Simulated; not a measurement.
```json
{"subject": "SiPb (model cell, started as layered BN type): the cell at rest", "lattice_ang": [[4.7845, 0.0, 0.0], [-2.3923, 4.1435, 0.0], [0.0, 0.0, 5.7979]], "atoms": [["Pb", 0.3333, 0.6667, 0.25], ["Pb", 0.6667, 0.3333, 0.75], ["Si", 0.6667, 0.3333, 0.25], ["Si", 0.3333, 0.6667, 0.75]], "method": "DFT PBEsol, scalar-relativistic, plane waves, PAW", "program": "unnamed code", "settings_of_one_run": "cutoff 420 eV, 12×12×8 k-mesh, Methfessel-Paxton occupations, smearing width 0.2 eV", "cost": "4 runs, 18 s in all on 4 threads of Intel Xeon 6975P-C (Granite Rapids), shared host (the runs of this entry)", "notes": "The structure was built from a prototype and need not be the compound’s stable phase. Spin-orbit coupling is left out, which can matter for the heavy elements here. The starting cell was built on a prototype and not taken from a measurement, so the phase need not exist.", "results": {"space_group_after_relaxation_within_0p01_a": "P6_3/mmc", "lattice_constant_a": "4.784 Å", "lattice_constant_b": "4.784 Å", "lattice_constant_c": "5.798 Å", "volume_per_atom": "28.7 Å³"}}
```

[Logs are printed without paths, hosts, clocks, repeated set-up lines and the standing remarks that a program may print on its own settings, such as how far it seeks lower states.]

[Hosts, paths, dates, database ids (printed as entryN), source tags and the programs' standing remarks are cut or masked in the printed files.]
